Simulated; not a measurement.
**Honeycomb InAs monolayer in a perpendicular field**

Wanted: the out-of-plane response of the honeycomb InAs monolayer. A positive field points along +c.

Main program and level: unnamed code; plane-wave DFT, PBE-D3(BJ), built-in PAW.

This is a report of a sequence of runs, with most program output left out.

**1. The starting structure**

The cell holds 2 atoms: 1 As and 1 In. Its edges and angles: a = 4.360 Å, b = 4.360 Å, c = 32.360 Å, α = 90.0°, β = 90.0°, γ = 120.0°. Vacuum lies along c.

**2. Relaxation**

The starting cell is a guess, so the in-plane lattice and the atoms are relaxed first, with the slab cut off from its images along the normal.

input.yaml reads:

```yaml
crystal:
  lattice:
    - [4.36, 0.0, 0.0]
    - [-2.18, 3.7758707605, 0.0]
    - [0.0, 0.0, 32.3600000015]
  atoms:
    - { symbol: As, position: [0.6666666667, 0.3333333333, 0.4898022249] }
    - { symbol: In, position: [0.3333333333, 0.6666666667, 0.5101977751] }
  periodic: [true, true, false]
kpoints:
  mp_grid: { grid: [12, 12, 1] }
hamiltonian:
  xc: pbe
  dispersion: d3bj
scf:
  occupations: { method: fermi_dirac, width: 0.05 }
  convergence: { dr2_threshold: 1.0e-09 }
relax:
  f_tol: 0.004
  max_steps: 90
  cell: {}
output:
  write_potential: true
  write_density: true
  volumetric_format: npy
```

Started as:

```console
dft run input.yaml --threads 2 --pin off --max-ram 3072MiB --backend cpu --events-out ev --progress --plain --runs-dir out
```

It took 50 s on 2 threads of Arm Neoverse V1, shared host; peak memory 0.69 GiB; 99 s of CPU time.

Relaxation path:

| step | energy less that of the first step (eV) | largest force component (eV/Å) | volume (Å³) |
| --- | --- | --- | --- |
| 1 | 0.0000 | 0.0163 | 532.74 |
| 2 | -0.0015 | 0.0001 | 529.27 |
| 3 | -0.0018 | 0.0098 | 526.73 |
| 4 | -0.0018 | 0.0091 | 526.83 |
| 5 | -0.0018 | 0.0000 | 526.98 |
| 6* | -0.0016 | 0.0001 | 526.98 |

Relaxation steps marked * repeat the geometry before them on a plane-wave basis chosen anew for their cell, so energy and pressure can jump there.

Forces are held to the 6 operations that the run works with; a distortion that breaks them can't arise in this run.

| cell as run | before | after | change |
| --- | --- | --- | --- |
| a (Å) | 4.360 | 4.336 | -0.5 % |
| b (Å) | 4.360 | 4.336 | -0.5 % |

The relaxed structure:

```xyz
2
Lattice="4.3364 0.0000 0.0000 -2.1682 3.7554 0.0000 0.0000 0.0000 32.3600" Properties=species:S:1:pos:R:3
As    2.1682    1.2518   15.8461
In    0.0000    2.5036   16.5139
```

The lattice constant a goes from 4.360 to 4.336 Å.

**3. Atoms held, field 0**

A sawtooth potential applies the field, turning back in the middle of the vacuum. With the dipole correction the typed value is the field outside the slab. The induced dipole is small, so the SCF threshold is tight.

The cell differs from the one that the last finished run ended in (c 32.360 → 18.668 Å).

input.yaml reads:

```yaml
crystal:
  lattice:
    - [4.3363709668, 0.0, 0.0]
    - [-2.1681854834, 3.7554074175, 0.0]
    - [0.0, 0.0, 18.6678580674]
  atoms:
    - { symbol: As, position: [0.6666666667, 0.3333333333, 0.4821120863] }
    - { symbol: In, position: [0.3333333333, 0.6666666667, 0.5178879137] }
kpoints:
  mp_grid: { grid: [12, 12, 1] }
  band_path:
    path: [[0, 0, 0], [0.5, 0, 0], [0.33333333, 0.33333333, 0], [0, 0, 0]]
    npoints: 16
hamiltonian:
  xc: pbe
  dispersion: d3bj
scf:
  occupations: { method: fermi_dirac, width: 0.02585 }
  convergence: { dr2_threshold: 1.0e-10 }
efield:
  axis: 3
  dipole_correction: true
  ramp_position: 0.97
  ramp_width: 0.06
  amplitude: 0
output:
  dos: { projected: true, e_range: [-6, 5] }
  write_potential: true
  write_density: true
  volumetric_format: npy
  elf: true
```

Run time: 11 s. Hardware: 2 threads; peak memory 0.5 GiB.

Numbers from this step:

```yaml
dipole_along_the_normal: 0.08645 e·Å
gap_along_the_path: 0.8566 eV
smallest_direct_gap_along_the_path: 0.8566 eV
step_between_the_vacuum_levels: -0.9606 eV
ionisation_energy_upper_face: 4.523 eV
electron_affinity_upper_face: 3.667 eV
ionisation_energy_lower_face: 5.484 eV
gap_the_smaller_of_path_and_mesh: 0.8566 eV
```

Running mean over a fixed 2.5 Å (it still follows the layers) of the planar mean; the ramp of the sawtooth is left out. Table of electron's electrostatic potential energy less the Fermi level by z:

| z (Å) | electron's electrostatic potential energy less the Fermi level (eV) |
| --- | --- |
| 2.84 | 5.04 |
| 3.29 | 5.04 |
| 3.73 | 5.04 |
| 4.18 | 5.04 |
| 4.63 | 5.04 |
| 5.08 | 5.04 |
| 5.53 | 5.03 |
| 5.97 | 5.00 |
| 6.42 | 4.90 |
| 6.87 | 4.56 |
| 7.32 | 3.65 |
| 7.77 | 2.26 |
| 8.21 | 0.155 |
| 8.66 | -2.06 |
| 9.11 | -3.41 |
| 9.56 | -3.59 |
| 10.01 | -2.84 |
| 10.45 | -1.45 |
| 10.90 | 0.655 |
| 11.35 | 2.54 |
| 11.80 | 3.57 |
| 12.25 | 3.92 |
| 12.69 | 4.03 |
| 13.14 | 4.07 |
| 13.59 | 4.08 |
| 14.04 | 4.08 |
| 14.49 | 4.08 |
| 14.93 | 4.08 |
| 15.38 | 4.08 |
| 15.83 | 4.08 |

The density of states has structure finer than the step of the table below, so its rows give means over 0.2 eV, whole bins alone (the curve runs from -6 to 2.41 eV). Peaks (eV: height): -5.39: 5.68, -2.77: 1.83, -1.59: 7.75, -0.87: 3.17, 1.39: 5.50.

Table of density of states by energy, zero at the Fermi level of the run, which the smearing sets inside the gap; means over each step:

| energy (eV) | density of states (states/eV a cell) |
| --- | --- |
| -5.6 | 0 |
| -5.4 | 2.30 |
| -5.2 | 1.48 |
| -5.0 | 0.963 |
| -4.8 | 0.730 |
| -4.6 | 0.602 |
| -4.4 | 0.543 |
| -4.2 | 0.456 |
| -4.0 | 0.415 |
| -3.8 | 0.390 |
| -3.6 | 0.367 |
| -3.4 | 0.347 |
| -3.2 | 0.331 |
| -3.0 | 0.599 |
| -2.8 | 1.12 |
| -2.6 | 0.680 |
| -2.4 | 0.767 |
| -2.2 | 0.835 |
| -2.0 | 0.987 |
| -1.8 | 1.46 |
| -1.6 | 3.30 |
| -1.4 | 1.43 |
| -1.2 | 2.77 |
| -1.0 | 2.54 |
| -0.8 | 2.48 |
| -0.6 | 1.65 |
| -0.4 | 0.0945 |
| -0.2 | 0 |
| 0.0 | 0 |
| 0.2 | 0 |
| 0.4 | 0.00392 |
| 0.6 | 0.0394 |
| 0.8 | 0.0825 |
| 1.0 | 0.132 |
| 1.2 | 0.242 |
| 1.4 | 2.88 |
| 1.6 | 2.34 |
| 1.8 | 2.67 |
| 2.0 | 1.38 |
| 2.2 | 9.2e-5 |

Projected DOS per atom over height of the atomic layer and energy from the Fermi level. Layers: As In from below.

Ten even steps from '0' (0.00 states/eV) to '9' (1.88 states/eV), each cell a mean:
```
00
55
59
00
00
00
00
20
92
93
84
31
21
22
11
00
11
11
11
22
34
00
```
Columns: height of the atomic layer (Å) from 9 to 9.67; rows upwards: energy from the Fermi level (eV) from -5.96 to 2.41.

The electronic bands at the labelled points (eV, zero at the Fermi level of the run, which the smearing sets inside the gap):

| point | band 12 | band 13 | band 14 | band 15 | band 16 | band 17 | band 18 |
| --- | --- | --- | --- | --- | --- | --- | --- |
| Γ | -2.72 | -0.44 | -0.44 | 0.42 | 2.75 | 4.33 | 4.56 |
| halfway | -3.88 | -1.57 | -1.15 | 1.82 | 2.85 | 4.45 | 5.01 |
| M | -5.44 | -1.67 | -0.90 | 1.27 | 2.30 | 5.33 | 6.17 |
| halfway | -5.42 | -2.47 | -0.67 | 1.39 | 3.46 | 5.22 | 5.92 |
| K | -5.45 | -3.01 | -0.48 | 1.34 | 4.65 | 5.30 | 5.77 |
| halfway | -4.18 | -1.67 | -1.41 | 2.06 | 3.53 | 4.07 | 4.96 |
| Γ | -2.72 | -0.44 | -0.44 | 0.42 | 2.75 | 4.33 | 4.56 |

Valence density in the ca plane at fractional y = 0.333, with atoms of As within 0.2 Å of it. It is the smooth field of the valence electrons, not physical close to the nuclei.

Ten steps, logarithmic in the rise over the least value, from '0' (0 e/Å³) to '9' (22 e/Å³), each cell a mean:
```
00000000000000000001122100000000000000000000
00000000000000000012453210000000000000000000
00000000000000000013797210000000000000000000
00000000000000000013897310000000000000000000
00000000000000000012464210000000000000000000
00000000000000000001222100000000000000000000
00000000000000000000111100000000000000000000
00000000000000000000011100000000000000000000
00000000000000000000001100000000000000000000
00000000000000000000011100000000000000000000
```
Columns run along c (18.7 Å), rows up along a (4.3 Å). Atoms in or near the plane, at fractional coordinates: As at (0.48, 0.67).

ELF in the ca plane at fractional y = 0.333, with atoms of As within 0.2 Å of it. It is the smooth field of the valence electrons, not physical close to the nuclei.

Ten even steps from '0' (0.00) to '9' (0.82), each cell a mean:
```
00000000000000012468877764310000000000000000
00000000000000025799867775321000000000000000
00000000000000136999534775421000000000000000
00000000000000136999524676421000000000000000
00000000000000025899766775321000000000000000
00000000000000013578877764310000000000000000
00000000000000000134555443210000000000000000
00000000000000000001233333210000000000000000
00000000000000000001223333210000000000000000
00000000000000000123444443210000000000000000
```
Columns run along c (18.7 Å), rows up along a (4.3 Å). Atoms in or near the plane, at fractional coordinates: As at (0.48, 0.67).

Electrostatic potential energy in the ca plane at fractional y = 0.333, with atoms of As within 0.2 Å of it. With pseudopotentials it is smooth inside the atoms' cores, unlike the true potential.

Ten even steps from '0' (-8.7 eV) to '9' (2.6 eV), each cell a mean:
```
99999999999999999997423688999999999999999999
99999999999999999972010279999999999999999999
99999999999999999960483069999999999999999999
99999999999999999950594069999999999999999999
99999999999999999971010179999999999999999999
99999999999999999986212589999999999999999999
99999999999999999998755578899999999999999999
99999999999999999998754457889999999999999999
99999999999999999998754457889999999999999999
99999999999999999998765568899999999999999999
```
Columns run along c (18.7 Å; values clipped at the 3rd and 97th percentile), rows up along a (4.3 Å). Atoms in or near the plane, at fractional coordinates: As at (0.48, 0.67).

The gap is 0.86 eV, with the valence edge 4.52 eV and the conduction edge 3.67 eV under the upper vacuum level.

**4. Single point, field 0.1 V/Å**

Changes to input.yaml since step 3:

```diff
@@ -24,5 +24,4 @@
   ramp_width: 0.06
-  amplitude: 0
+  amplitude: 0.1
 output:
-  dos: { projected: true, e_range: [-6, 5] }
   write_potential: true
@@ -30,2 +29 @@
   volumetric_format: npy
-  elf: true
```

Run time: 12 s. Hardware: 2 threads; peak memory 0.48 GiB.

The dipole is 0.117 e·Å, 0.0306 e·Å from its value without field, and the gap 0.847 eV.

**5. Atoms held, field -0.1 V/Å**

Changes to input.yaml since step 4:

```diff
@@ -24,3 +24,3 @@
   ramp_width: 0.06
-  amplitude: 0.1
+  amplitude: -0.1
 output:
```

It took 12 s on 2 threads; peak memory 0.48 GiB; 23 s of CPU time.

The dipole is 0.0558 e·Å, -0.0306 e·Å from its value without field, and the gap 0.866 eV.

**6. Response, atoms held**

This step: plane-wave DFT, PBE-D3(BJ), built-in PAW; response to a field along the normal, atoms held.

The dipoles give the slope, and the difference of two potentials shows where the field is screened.

Numbers from this step:

```
equivalent conductor thickness p/(ε₀AE) : 3.398 Å
distance between the outer atoms        : 0.6679 Å
```

Table of dipole of the cell by applied field:

| applied field (V/Å) | dipole of the cell (e·Å) |
| --- | --- |
| -0.1000 | 0.0558 |
| 0.0000 | 0.0865 |
| 0.1000 | 0.117 |

Local field over the applied field, running mean. From the potentials at -0.1 and 0.1 V/Å; running mean over 2.5 Å. Table of local field over applied field by z:

| z (Å) | local field over applied field |
| --- | --- |
| 4.03 | 0.999 |
| 4.33 | 0.998 |
| 4.78 | 0.996 |
| 5.08 | 0.992 |
| 5.53 | 0.980 |
| 5.82 | 0.964 |
| 6.27 | 0.918 |
| 6.57 | 0.865 |
| 7.02 | 0.745 |
| 7.32 | 0.642 |
| 7.62 | 0.534 |
| 8.06 | 0.377 |
| 8.36 | 0.281 |
| 8.81 | 0.153 |
| 9.11 | 0.0968 |
| 9.56 | 0.0861 |
| 9.86 | 0.129 |
| 10.30 | 0.240 |
| 10.60 | 0.331 |
| 11.05 | 0.487 |
| 11.35 | 0.598 |
| 11.65 | 0.706 |
| 12.10 | 0.836 |
| 12.40 | 0.896 |
| 12.84 | 0.951 |
| 13.14 | 0.971 |
| 13.59 | 0.987 |
| 13.89 | 0.993 |
| 14.34 | 0.997 |
| 14.64 | 0.998 |

Electrons, planar mean, per unit field. The induced electron density by z:

z (Å), induced electron density (e/Å³ per V/Å) and a bar from the least value:
```
      4.5    0.00001 ###############
      5.0    0.00003 ###############
      5.5    0.00009 ###############
      6.0    0.00025 ################
      6.5    0.00064 #################
      7.0    0.00148 #####################
      7.5    0.00287 ###########################
      8.0    0.00364 ##############################
      8.5    0.00145 #####################
      9.0   -0.00007 ##############
      9.5    0.00051 #################
     10.0   -0.00047 ############
     10.5   -0.00311 #
     11.0   -0.00341 
     11.5   -0.00213 #####
     12.0   -0.00104 ##########
     12.5   -0.00046 #############
     13.0   -0.00019 ##############
     13.5   -0.00007 ##############
     14.0   -0.00003 ##############
     14.5   -0.00001 ##############
```

The smaller of the gaps on the path and on the k-mesh, counted as 0 under 0.03 eV. The gap by applied field:

| applied field (V/Å) | gap (eV) |
| --- | --- |
| -0.1000 | 0.866 |
| 0.0000 | 0.857 |
| 0.1000 | 0.847 |

By hand: between -0.1 and 0.1 V/Å the dipole changes by 0.06116 e·Å, a slope of 0.3058 e·Å²/V. A perfect conductor of thickness t has p = ε₀AEt, so t = 180.95 × 0.3058 / 16.285 = 3.40 Å (e/ε₀ = 180.95 V·Å, A in Å²).

The induced dipole is that of a conductor 3.40 Å thick.

**7. Results**

* gap without field: 0.857 eV
* ionisation energy, upper face: 4.52 eV
* electron affinity, upper face: 3.67 eV
* step between the vacuum levels: -0.961 eV
* equivalent conductor thickness, atoms held: 3.40 Å

The induced dipole equals that of a perfect conductor 3.40 Å thick, while the outer atoms lie 0.67 Å apart; an out-of-plane ε follows only once a thickness t is chosen, by 1 − 1/ε = 3.40 Å / t. The two faces differ: the vacuum level above lies 0.96 eV lower than the one below. The gap stays within 0.01 eV of 0.86 eV over the fields run, up to 0.1 V/Å in size. Semilocal functionals give gaps that are too small, and excitons are not included. Spin-orbit coupling is left out, which matters for the bands of elements this heavy.

[Logs are printed without paths, hosts, clocks, repeated set-up lines and the standing remarks that a program may print on its own settings, such as how far it seeks lower states.]

[Hosts, paths, dates, database ids (printed as entryN), source tags and the programs' standing remarks are cut or masked in the printed files.]

[Maps of the electrostatic potential energy from the program leave out the sawtooth potential of an applied field or a dipole correction, so their vacuum need not be flat; planar profiles and work functions include it.]

[The density of states shown here was stored with 400 of the rows of the run's finer table, so its peaks can read low, often by over a quarter, or be missed, and its means over a window can be off by a tenth or more.]
